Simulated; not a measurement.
Entries from a set of simulations; values are calculated unless marked as measured.

## I(V) of Au(111) / 5.5 Å vacuum / Cd(0001)

The cell holds 20 atoms: 11 Au and 9 Cd. Its edges and angles: a = 2.884 Å, b = 2.884 Å, c = 67.023 Å, α = 90.0°, β = 90.0°, γ = 120.0°. It derives from Au and Cd. Regions: left lead, 11 atoms (11 Au); right lead, 9 atoms (9 Cd). Vacuum lies along c.

| Item | Value |
| --- | --- |
| method | plane-wave DFT, LDA, PAW files; density and current solved under bias between two reservoirs (Landauer), atoms on ideal sites; PAW set soft_1 (and 2 further levels or steps) |
| program | unnamed code |
| settings of one run | cutoff 420 eV, 8×8×1 k-mesh, Fermi-Dirac occupations, smearing width 0.1 eV, left face Au(111), right face Cd(0001), gap 5.5 A, plane to plane, PAW set soft 1 |
| cost | 2 runs, 35 min in all on 4 threads of Arm Neoverse V1, shared host (the runs of this entry) |
| notes | The program’s warnings: xc potential rough in thin density. Spin-orbit coupling is left out, which matters for Au. |
| conductance at 0 V | 2.2e13 S/m² |
| current density at -1 V | -1.82e13 A/m² |
| current density at -0.5 V | -1.01e13 A/m² |
| current density at 0.5 V | 1.09e13 A/m² |
| current density at 1 V | 2.36e13 A/m² |
| voltage drop at 1 V | 0.980 V |

The junction passes 2.4e13 A/m² at 1 V and has a conductance of 2.2e13 S/m² at 0 V. With 0.020 G0 per surface cell the junction is in the tunnelling regime.

[Hosts, paths, dates, database ids (printed as entryN), source tags and the programs' standing remarks are cut or masked in the printed files.]
